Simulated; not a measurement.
# Superlattices: CdHgTe2 by DFT and G0W0, part 2 of 3

Wanted: a short ladder of methods on each member of a series (CdHgTe2; superlattices).

LDA, HSE06 and G0W0, plane waves, PAW. Known limits of the many-body steps: not at the basis limit; no spin-orbit coupling; coarse k mesh.

So far. Step 3 (CdHgTe2, (CdTe)1(HgTe)1 along [001]: G0W0): The gap on the mesh goes from 0.87 eV to 0.98 eV, a correction of +0.11 eV. Between the two edge states, bare exchange in place of the xc potential would open the gap by 4.83 eV, and correlation takes back 4.72 eV. Step 4 (CdHgTe2, (CdTe)1(HgTe)1 along [001]: HSE06): The gap stands +0.87 eV against LDA.

The structure was built from a prototype and need not be the compound's stable phase.

In doubt: masses and optical values from hybrid runs of this build are listed as unsure, which bears on the screening that GW takes from such a start.

**5. CdHgTe2, (CdTe)2(HgTe)2 along [001]: LDA**

This step: DFT, LDA, plane waves, PAW.

Input file input.yaml:

```yaml
crystal:
  lattice:
    - [4.547565364, 0.0, 0.0]
    - [0.0, 4.5474266935, 0.0]
    - [0.0, 0.0, 12.817015703]
  atoms:
    - { symbol: Cd, position: [0.0, 0.0, 0.0624300495] }
    - { symbol: Te, position: [0.5, 0.0, 0.186959045] }
    - { symbol: Cd, position: [0.5, 0.5, 0.3114888521] }
    - { symbol: Te, position: [0.0, 0.5, 0.4357308212] }
    - { symbol: Hg, position: [0.0, 0.0, 0.5615566916] }
    - { symbol: Te, position: [0.5, 0.0, 0.6869280275] }
    - { symbol: Hg, position: [0.5, 0.5, 0.8123115895] }
    - { symbol: Te, position: [0.0, 0.5, 0.9381553356] }
kpoints:
  mp_grid: { grid: [6, 6, 2] }
  band_path:
    path:
      - [[0.0, 0.0, 0.0], [0.5, 0.0, 0.0], [0.5, 0.5, 0.0], [0.0, 0.5, 0.0], [0.0, 0.0, 0.0], [0.0, 0.0, 0.5], [0.5, 0.0, 0.5], [0.5, 0.5, 0.5], [0.0, 0.5, 0.5], [0.0, 0.0, 0.5]]
      - [[0.5, 0.0, 0.0], [0.5, 0.0, 0.5]]
      - [[0.0, 0.5, 0.0], [0.0, 0.5, 0.5]]
      - [[0.5, 0.5, 0.0], [0.5, 0.5, 0.5]]
    npoints: 10
hamiltonian:
  xc: lda
scf:
  occupations: { method: fermi_dirac, width: 0.02 }
  n_extra_bands: 6
output:
  eigenvalues: true
  write_density: true
  write_potential: true
  elf: true
  volumetric_format: npy
```

Run with:

```
$ dft run input.yaml --threads 3 --pin off --max-ram 92160MiB --backend cuda --events-out ev --progress --plain --runs-dir out --devices 1 --max-vram 13GiB
```

Numbers of over 12 decimals in the logs are rounded to 6 here.

Log:

```text
[...]
GPUs: using 1 of 1 available (devices: 1).
[...]
GPU FFT provider: cuFFT
GPU libraries: cuBLAS 13.8.2, cuFFT 12.4.0, cuSOLVER 12.3.4
Crystal: 8 atoms, lattice volume = 265.052 Å³
Basis set: ecut = 420 eV, 5171 PW (Γ)
Bands: 78, of which v1, the nominal top of the filled ones, is band 72 counted from 1 (71 counted from 0)
Symmetry: 4 space group operations
[...]
k-points: 32 of 72
[...]
--- Band table (eV; the first three rows and the last of 32) ---
  k-point 0: bands = [... 68 lower, 6.8513, 7.9685, 8.1238, 8.1295, 8.1296, 10.1455, 10.3904, 10.5809, ... 2 higher]
  k-point 1: bands = [... 68 lower, 7.5426, 7.5428, 7.7987, 7.7989, 9.3758, 9.7842, 10.1884, 10.4385, ... 2 higher]
  k-point 2: bands = [... 68 lower, 6.8950, 6.9315, 7.6878, 8.0310, 9.2570, 10.2376, 10.4842, 10.6012, ... 2 higher]
  k-point 31: bands = [... 68 lower, 5.7356, 5.7543, 5.8119, 5.8120, 10.6219, 10.6224, 11.0494, 11.1560, ... 2 higher]
[key lines of the parts left out:]
SCF converged after 7 iterations
Free energy (F): -70591.362707 eV
Fermi energy:    8.142039 eV
```

Elapsed: 8.8 s, on 1 × NVIDIA H100 80GB HBM3 (shared by 6 runs) with 3 threads of AMD EPYC 7R13 (Zen 3), shared host; peak memory 1.2 GiB; 12 s of CPU time.

Numbers from this step:

- gap: 1.60e-4 eV
- valence top at: Γ
- conduction bottom at: Γ
- least direct gap: 1.60e-4 eV

At this level the bands touch or overlap.

The electronic bands at the labelled points (eV, zero at the top of the highest nominally filled band):

```csv
point,band 69,band 70,band 71,band 72,band 73,band 74,band 75,band 76
Γ,-1.28,-0.16,-0.01,0.00,0.00,2.02,2.26,2.45
halfway,-1.15,-1.11,-0.91,-0.23,1.46,1.88,2.17,2.51
X,-0.93,-0.93,-0.86,-0.84,1.03,1.05,2.61,2.61
halfway,-1.90,-1.89,-1.49,-1.48,2.41,2.43,3.03,3.08
S,-2.19,-2.18,-2.18,-2.18,2.11,2.11,2.32,2.34
halfway,-1.90,-1.89,-1.49,-1.48,2.41,2.43,3.03,3.08
Y,-0.93,-0.93,-0.86,-0.84,1.03,1.05,2.60,2.61
halfway,-1.15,-1.11,-0.91,-0.23,1.46,1.88,2.17,2.51
Γ,-1.28,-0.16,-0.01,0.00,0.00,2.02,2.26,2.45
halfway,-0.89,-0.84,-0.12,-0.12,0.69,1.95,2.18,2.37
Z,-0.59,-0.59,-0.33,-0.33,1.25,1.65,2.06,2.31
halfway,-0.64,-0.55,-0.49,-0.42,1.01,1.49,2.38,2.59
U,-1.10,-1.06,-0.86,-0.84,1.56,1.60,2.18,2.21
halfway,-1.65,-1.61,-1.61,-1.59,2.21,2.22,2.72,2.74
R,-2.39,-2.38,-2.32,-2.32,2.49,2.49,2.92,3.03
halfway,-1.65,-1.61,-1.61,-1.59,2.21,2.22,2.72,2.74
T,-1.10,-1.06,-0.86,-0.84,1.56,1.60,2.18,2.21
halfway,-0.64,-0.55,-0.49,-0.42,1.01,1.49,2.38,2.59
Z,-0.59,-0.59,-0.33,-0.33,1.25,1.65,2.06,2.31
jump to X,-0.93,-0.93,-0.86,-0.84,1.03,1.05,2.61,2.61
halfway,-1.10,-1.06,-0.86,-0.84,1.27,1.29,2.44,2.45
U,-1.10,-1.06,-0.86,-0.84,1.56,1.60,2.18,2.21
jump to Y,-0.93,-0.93,-0.86,-0.84,1.03,1.05,2.60,2.61
halfway,-1.10,-1.06,-0.86,-0.84,1.27,1.29,2.44,2.45
T,-1.10,-1.06,-0.86,-0.84,1.56,1.60,2.18,2.21
jump to S,-2.19,-2.18,-2.18,-2.18,2.11,2.11,2.32,2.34
```

Symmetry: P-4m2, No. 115, tetragonal system. Conventional cell: a = 4.547 Å, b = 4.547 Å, c = 12.817 Å, α = 90.00°, β = 90.00°, γ = 90.00°. Cd has 4 Te at 2.78 Å nearest. Nearest to Te lie 4 Cd at 2.78 Å. Nearest to Te lie 2 Cd at 2.78 Å and 2 Hg at 2.79 Å. Nearest to Hg lie 4 Te at 2.78 to 2.79 Å. Nearest to Te lie 4 Hg at 2.78 Å. It derives from CdTe. Farther neighbours and most contacts between anions are not listed.

The structure was relaxed with LDA.

**6. CdHgTe2, (CdTe)2(HgTe)2 along [001]: G0W0**

This step: G0W0 on HSE06, plane waves, PAW.

Input file input.yaml:

```yaml
crystal:
  lattice:
    - [4.547565364, 0.0, 0.0]
    - [0.0, 4.5474266935, 0.0]
    - [0.0, 0.0, 12.817015703]
  atoms:
    - { symbol: Cd, position: [0.0, 0.0, 0.0624300495] }
    - { symbol: Te, position: [0.5, 0.0, 0.186959045] }
    - { symbol: Cd, position: [0.5, 0.5, 0.3114888521] }
    - { symbol: Te, position: [0.0, 0.5, 0.4357308212] }
    - { symbol: Hg, position: [0.0, 0.0, 0.5615566916] }
    - { symbol: Te, position: [0.5, 0.0, 0.6869280275] }
    - { symbol: Hg, position: [0.5, 0.5, 0.8123115895] }
    - { symbol: Te, position: [0.0, 0.5, 0.9381553356] }
kpoints:
  mp_grid: { grid: [4, 4, 2] }
hamiltonian:
  xc: hse06
scf:
  occupations: { method: fixed }
gw:
  n_empty_bands: 398
  ecut_chi: 76
  qp_bands: [v2, c2]
  qp_kpoints: band_edges
  screening: { model: contour_deformation }
```

Log:

```text
GPUs: using 1 of 1 available (devices: 1).
[...]
GPU FFT provider: cuFFT
GPU libraries: cuBLAS 13.8.2, cuFFT 12.4.0, cuSOLVER 12.3.4
Crystal: 8 atoms, lattice volume = 265.052 Å³
Basis set: ecut = 420 eV, 5171 PW (Γ)
Bands: 87, of which v1, the nominal top of the filled ones, is band 72 counted from 1 (71 counted from 0)
Symmetry: 4 space group operations
[...]
k-points: 18 of 32
[...]
1    73     10.0117   -11.9336    -3.0102   -15.1758  0.7730    10.2462    10.2438  root
     1    74     10.5124   -10.6468    -3.2876   -14.1123  0.7705    10.6920    10.6904  root
[...]
16    71      5.6848   -15.9606     1.9533   -13.9713  0.7387     5.6488     5.6488  root
    16    72      5.6848   -15.9606     1.9533   -13.9713  0.7387     5.6488     5.6488  root
    16    73     10.9342    -8.9604    -3.4086   -12.4676  0.7750    11.0331    11.0327  root
    16    74     10.9345    -8.9599    -3.4087   -12.4671  0.7750    11.0334    11.0330  root
[key lines of the parts left out:]
Free energy (F): -72090.159389 eV
Fermi energy:    8.006178 eV
```

It took 2.7 min on 1 × NVIDIA H100 80GB HBM3 (shared by 6 runs) with 3 threads; peak memory 3.5 GiB; 3.8 min of CPU time.

This step gave:

| Quantity | Value |
| --- | --- |
| bands summed | 470 |
| RPA ε∞ on this mesh (eigenvalues) | 14.24, 15.55, 15.55 |
| plane waves in the screening matrix | 407 |
| G0W0 gap on the mesh | 0.9418 eV |
| k of the valence top | 0, 0, 0 |
| k of the conduction bottom | 0, 0, 0 |
| starting gap on the mesh | 0.8462 eV |
| least direct G0W0 gap on the computed points | 0.9418 eV |

The gap on the mesh goes from 0.85 eV to 0.94 eV, a correction of +0.10 eV. Between the two edge states, bare exchange in place of the xc potential would open the gap by 4.64 eV, and correlation takes back 4.54 eV.

**7. CdHgTe2, (CdTe)2(HgTe)2 along [001]: HSE06**

This step: DFT, HSE06, plane waves, PAW.

input.yaml, as its differences from that of step 6:

```diff
@@ -19,8 +19,5 @@
 scf:
-  occupations: { method: fixed }
-gw:
-  n_empty_bands: 398
-  ecut_chi: 76
-  qp_bands: [v2, c2]
-  qp_kpoints: band_edges
-  screening: { model: contour_deformation }
+  occupations: { method: fermi_dirac, width: 0.03 }
+  n_extra_bands: 6
+output:
+  eigenvalues: true
```

Log:

```text
[...]
GPUs: using 1 of 1 available (devices: 1).
[...]
GPU FFT provider: cuFFT
GPU libraries: cuBLAS 13.8.2, cuFFT 12.4.0, cuSOLVER 12.3.4
Crystal: 8 atoms, lattice volume = 265.052 Å³
Basis set: ecut = 420 eV, 5171 PW (Γ)
Bands: 78, of which v1, the nominal top of the filled ones, is band 72 counted from 1 (71 counted from 0)
Symmetry: 4 space group operations
[...]
k-points: 18 of 32
[...]
Fermi energy:    8.444627 eV
[...]
--- Band table (eV; the first three rows and the last of 18) ---
  k-point 0: bands = [... 68 lower, 6.6408, 8.0027, 8.0028, 8.0062, 8.8523, 10.8398, 11.0806, 11.3462, ... 2 higher]
  k-point 1: bands = [... 68 lower, 7.3639, 7.3642, 7.6695, 7.6697, 10.0117, 10.5124, 10.9082, 11.1517, ... 2 higher]
  k-point 2: bands = [... 68 lower, 6.7623, 6.8152, 7.0747, 7.7586, 10.3175, 10.7694, 11.1432, 11.3877, ... 2 higher]
  k-point 17: bands = [... 68 lower, 5.4840, 5.4861, 5.5329, 5.5331, 11.3499, 11.3504, 11.7166, 11.8527, ... 2 higher]
[key lines of the parts left out:]
Free energy (F): -72090.159389 eV
```

Run time: 29 s. Hardware: 1 × NVIDIA H100 80GB HBM3 (shared by 6 runs) with 3 threads; peak memory 1.9 GiB; 37 s of CPU time.

This step gave:

```
gap                  : 0.8462 eV
valence top at       : k = Γ
conduction bottom at : k = Γ
least direct gap     : 0.8462 eV
```

The gap stands +0.85 eV against LDA.

**8. CdHgTe2, (CdTe)3(HgTe)3 along [001]: LDA**

This step: DFT, LDA, plane waves, PAW.

Input file input.yaml:

```yaml
crystal:
  lattice:
    - [4.5466295421, 0.0, 0.0]
    - [0.0, 4.5464423614, 0.0]
    - [0.0, 0.0, 19.2298975075]
  atoms:
    - { symbol: Cd, position: [0.0, 0.0, 0.0417545972] }
    - { symbol: Te, position: [0.5, 0.0, 0.1247479259] }
    - { symbol: Cd, position: [0.5, 0.5, 0.2077414009] }
    - { symbol: Te, position: [0.0, 0.5, 0.2907222891] }
    - { symbol: Cd, position: [0.0, 0.0, 0.3737079088] }
    - { symbol: Te, position: [0.5, 0.0, 0.4565354519] }
    - { symbol: Hg, position: [0.5, 0.5, 0.5404042687] }
    - { symbol: Te, position: [0.0, 0.5, 0.6240233633] }
    - { symbol: Hg, position: [0.0, 0.0, 0.7076958401] }
    - { symbol: Te, position: [0.5, 0.0, 0.7913676228] }
    - { symbol: Hg, position: [0.5, 0.5, 0.8750060816] }
    - { symbol: Te, position: [0.0, 0.5, 0.9588939357] }
kpoints:
  mp_grid: { grid: [6, 6, 2] }
  band_path:
    path:
      - [[0.0, 0.0, 0.0], [0.5, 0.0, 0.0], [0.5, 0.5, 0.0], [0.0, 0.5, 0.0], [0.0, 0.0, 0.0], [0.0, 0.0, 0.5], [0.5, 0.0, 0.5], [0.5, 0.5, 0.5], [0.0, 0.5, 0.5], [0.0, 0.0, 0.5]]
      - [[0.5, 0.0, 0.0], [0.5, 0.0, 0.5]]
      - [[0.0, 0.5, 0.0], [0.0, 0.5, 0.5]]
      - [[0.5, 0.5, 0.0], [0.5, 0.5, 0.5]]
    npoints: 10
hamiltonian:
  xc: lda
scf:
  occupations: { method: fermi_dirac, width: 0.02 }
  n_extra_bands: 8
output:
  eigenvalues: true
  write_density: true
  write_potential: true
  elf: true
  volumetric_format: npy
```

Log:

```text
[...]
GPUs: using 1 of 1 available (devices: 1).
[...]
GPU FFT provider: cuFFT
GPU libraries: cuBLAS 13.8.2, cuFFT 12.4.0, cuSOLVER 12.3.4
Crystal: 12 atoms, lattice volume = 397.501 Å³
Basis set: ecut = 420 eV, 7769 PW (Γ)
Bands: 116, of which v1, the nominal top of the filled ones, is band 108 counted from 1 (107 counted from 0)
Symmetry: 4 space group operations
[...]
k-points: 32 of 72
[...]
--- Band table (eV; the first three rows and the last of 32) ---
  k-point 0: bands = [... 104 lower, 7.4184, 7.9789, 8.1293, 8.1543, 8.1545, 9.9341, 10.0816, 10.1846, ... 4 higher]
  k-point 1: bands = [... 104 lower, 7.7805, 7.7807, 8.0396, 8.0398, 8.9015, 9.3152, 10.1178, 10.3012, ... 4 higher]
  k-point 2: bands = [... 104 lower, 7.4520, 7.5153, 7.7234, 8.0576, 9.1994, 9.7352, 9.9473, 10.3893, ... 4 higher]
  k-point 31: bands = [... 104 lower, 5.8534, 5.8545, 5.8589, 5.8702, 10.3487, 10.5252, 10.5370, 10.7051, ... 4 higher]
[key lines of the parts left out:]
SCF converged after 7 iterations
Free energy (F): -105887.056158 eV
Fermi energy:    8.162071 eV
```

Elapsed: 14 s, on 1 × NVIDIA H100 80GB HBM3 (shared by 6 runs) with 3 threads; peak memory 1.5 GiB; 21 s of CPU time.

This step gave:

```yaml
gap: 2.30e-4 eV
valence_top_at: Γ
conduction_bottom_at: Γ
least_direct_gap: 2.30e-4 eV
```

At this level the bands touch or overlap.

The electronic bands at the labelled points (eV, zero at the top of the highest nominally filled band):

```csv
point,band 105,band 106,band 107,band 108,band 109,band 110,band 111,band 112
Γ,-0.74,-0.18,-0.03,0.00,0.00,1.78,1.93,2.03
halfway,-0.72,-0.64,-0.62,-0.22,1.16,1.30,1.83,2.26
X,-1.08,-0.88,-0.86,-0.86,1.20,1.35,1.51,1.83
halfway,-1.61,-1.58,-1.54,-1.51,2.21,2.32,2.38,2.78
S,-2.22,-2.21,-2.21,-2.18,1.98,2.23,2.30,2.30
halfway,-1.61,-1.58,-1.54,-1.51,2.21,2.32,2.38,2.78
Y,-1.08,-0.88,-0.86,-0.86,1.20,1.35,1.51,1.83
halfway,-0.72,-0.64,-0.62,-0.22,1.16,1.30,1.83,2.26
Γ,-0.74,-0.18,-0.03,0.00,0.00,1.78,1.93,2.03
halfway,-0.51,-0.51,-0.05,-0.05,0.40,1.47,1.97,2.11
Z,-0.37,-0.37,-0.11,-0.11,0.75,1.16,1.96,2.15
halfway,-0.69,-0.59,-0.51,-0.28,1.11,1.45,1.96,2.02
U,-0.93,-0.88,-0.86,-0.86,0.90,1.13,1.90,2.18
halfway,-1.75,-1.72,-1.51,-1.50,2.25,2.30,2.32,2.76
R,-2.30,-2.30,-2.30,-2.28,2.19,2.37,2.38,2.55
halfway,-1.75,-1.72,-1.51,-1.50,2.25,2.30,2.32,2.76
T,-0.93,-0.88,-0.86,-0.86,0.90,1.13,1.90,2.18
halfway,-0.69,-0.59,-0.51,-0.28,1.11,1.45,1.96,2.02
Z,-0.37,-0.37,-0.11,-0.11,0.75,1.16,1.96,2.15
jump to X,-1.08,-0.88,-0.86,-0.86,1.20,1.35,1.51,1.83
halfway,-1.06,-0.88,-0.86,-0.86,1.02,1.22,1.72,2.00
U,-0.93,-0.88,-0.86,-0.86,0.90,1.13,1.90,2.18
jump to Y,-1.08,-0.88,-0.86,-0.86,1.20,1.35,1.51,1.83
halfway,-1.06,-0.88,-0.86,-0.86,1.02,1.22,1.72,2.00
T,-0.93,-0.88,-0.86,-0.86,0.90,1.13,1.90,2.18
jump to S,-2.22,-2.21,-2.21,-2.18,1.98,2.23,2.30,2.30
```

The cell holds 12 atoms: 3 Cd, 6 Te and 3 Hg. Cell: a = 4.547 Å, b = 4.546 Å, c = 19.230 Å, α = 90.0°, β = 90.0°, γ = 90.0°. It derives from CdTe. Regions: CdTe, 6 atoms (3 Cd and 3 Te); HgTe, 6 atoms (3 Hg and 3 Te). The structure's axis is c.

The structure was relaxed with LDA.

**9. CdHgTe2, (CdTe)3(HgTe)3 along [001]: G0W0**

This step: G0W0 on HSE06, plane waves, PAW.

Input file input.yaml:

```yaml
crystal:
  lattice:
    - [4.5466295421, 0.0, 0.0]
    - [0.0, 4.5464423614, 0.0]
    - [0.0, 0.0, 19.2298975075]
  atoms:
    - { symbol: Cd, position: [0.0, 0.0, 0.0417545972] }
    - { symbol: Te, position: [0.5, 0.0, 0.1247479259] }
    - { symbol: Cd, position: [0.5, 0.5, 0.2077414009] }
    - { symbol: Te, position: [0.0, 0.5, 0.2907222891] }
    - { symbol: Cd, position: [0.0, 0.0, 0.3737079088] }
    - { symbol: Te, position: [0.5, 0.0, 0.4565354519] }
    - { symbol: Hg, position: [0.5, 0.5, 0.5404042687] }
    - { symbol: Te, position: [0.0, 0.5, 0.6240233633] }
    - { symbol: Hg, position: [0.0, 0.0, 0.7076958401] }
    - { symbol: Te, position: [0.5, 0.0, 0.7913676228] }
    - { symbol: Hg, position: [0.5, 0.5, 0.8750060816] }
    - { symbol: Te, position: [0.0, 0.5, 0.9588939357] }
kpoints:
  mp_grid: { grid: [4, 4, 2] }
hamiltonian:
  xc: hse06
scf:
  occupations: { method: fixed }
gw:
  n_empty_bands: 598
  ecut_chi: 76
  qp_bands: [v4, c4]
  qp_kpoints: band_edges
  screening: { model: contour_deformation }
```

Log:

```text
GPUs: using 1 of 1 available (devices: 1).
[...]
GPU FFT provider: cuFFT
GPU libraries: cuBLAS 13.8.2, cuFFT 12.4.0, cuSOLVER 12.3.4
Crystal: 12 atoms, lattice volume = 397.501 Å³
Basis set: ecut = 420 eV, 7769 PW (Γ)
Bands: 130, of which v1, the nominal top of the filled ones, is band 108 counted from 1 (107 counted from 0)
Symmetry: 4 space group operations
[...]
k-points: 18 of 32
[...]
0   111     10.8197   -10.0006    -3.3989   -13.5622  0.7765    10.9834    10.9824  root
     0   112     10.9356    -9.5704    -3.5032   -13.2321  0.7775    11.0952    11.0941  root
[...]
17   109     11.0480    -9.5457    -3.3922   -13.0831  0.7796    11.1940    11.1932  root
    17   110     11.2391    -8.7956    -3.4829   -12.4089  0.7797    11.3701    11.3695  root
    17   111     11.2679    -9.4975    -3.4652   -13.0998  0.7781    11.4056    11.4049  root
    17   112     11.3638    -6.1940    -3.3980    -9.5185  0.7921    11.2905    11.2902  root
[key lines of the parts left out:]
Free energy (F): -108135.255166 eV
Fermi energy:    8.036872 eV
```

The job ended after 15 min (1 × NVIDIA H100 80GB HBM3 (shared by 6 runs) with 3 threads; peak memory 6.1 GiB).

Numbers from this step:

```
bands summed                                 : 706
RPA ε∞ on this mesh (eigenvalues)            : 11.65, 14.01, 14.01
plane waves in the screening matrix          : 599
G0W0 gap on the mesh                         : 0.9202 eV
k of the valence top                         : 0, 0, 0
k of the conduction bottom                   : 0, 0, 0
starting gap on the mesh                     : 0.8009 eV
least direct G0W0 gap on the computed points : 0.9202 eV
```

The gap on the mesh goes from 0.80 eV to 0.92 eV, a correction of +0.12 eV. Between the two edge states, bare exchange in place of the xc potential would open the gap by 4.55 eV, and correlation takes back 4.43 eV.

**10. CdHgTe2, (CdTe)3(HgTe)3 along [001]: HSE06**

This step: DFT, HSE06, plane waves, PAW.

input.yaml, as its differences from that of step 9:

```diff
@@ -23,8 +23,5 @@
 scf:
-  occupations: { method: fixed }
-gw:
-  n_empty_bands: 598
-  ecut_chi: 76
-  qp_bands: [v4, c4]
-  qp_kpoints: band_edges
-  screening: { model: contour_deformation }
+  occupations: { method: fermi_dirac, width: 0.03 }
+  n_extra_bands: 8
+output:
+  eigenvalues: true
```

Log:

```text
[...]
GPUs: using 1 of 1 available (devices: 1).
[...]
GPU FFT provider: cuFFT
GPU libraries: cuBLAS 13.8.2, cuFFT 12.4.0, cuSOLVER 12.3.4
Crystal: 12 atoms, lattice volume = 397.501 Å³
Basis set: ecut = 420 eV, 7769 PW (Γ)
Bands: 116, of which v1, the nominal top of the filled ones, is band 108 counted from 1 (107 counted from 0)
Symmetry: 4 space group operations
[...]
k-points: 18 of 32
[...]
Fermi energy:    8.451573 eV
[...]
--- Band table (eV; the first three rows and the last of 18) ---
  k-point 0: bands = [... 104 lower, 7.2496, 8.0180, 8.0366, 8.0369, 8.8378, 10.6392, 10.8197, 10.9356, ... 4 higher]
  k-point 1: bands = [... 104 lower, 7.6120, 7.6122, 7.9295, 7.9298, 9.4657, 10.0161, 10.8006, 11.0290, ... 4 higher]
  k-point 2: bands = [... 104 lower, 7.2607, 7.3738, 7.4053, 7.7983, 10.0472, 10.2217, 10.8227, 11.1788, ... 4 higher]
  k-point 17: bands = [... 104 lower, 5.5929, 5.5953, 5.5953, 5.5973, 11.0480, 11.2391, 11.2679, 11.3638, ... 4 higher]
[key lines of the parts left out:]
Free energy (F): -108135.255166 eV
```

Elapsed: 53 s, on 1 × NVIDIA H100 80GB HBM3 (shared by 6 runs) with 3 threads; peak memory 2.8 GiB.

This step gave:

| Property | Result |
| --- | --- |
| gap | 0.8009 eV |
| valence top at | k = Γ |
| conduction bottom at | k = Γ |
| least direct gap | 0.8009 eV |

The gap stands +0.80 eV against LDA.

(Continued in part 3 of 3.)

[Paths, hosts, dates, memory and timing lines, banners, echoed tables and standing remarks are left out of the program output.]

[Logs are printed without paths, hosts, clocks, repeated set-up lines and the standing remarks that a program may print on its own settings, such as how far it seeks lower states.]

[Runs of the session that timed out or met a known fault of the program may be left out.]

[Cells called generated may have been cut or substituted from an entry of the Crystallography Open Database or the Materials Project.]

[Hosts, paths, dates, database ids (printed as entryN), source tags and the programs' standing remarks are cut or masked in the printed files.]
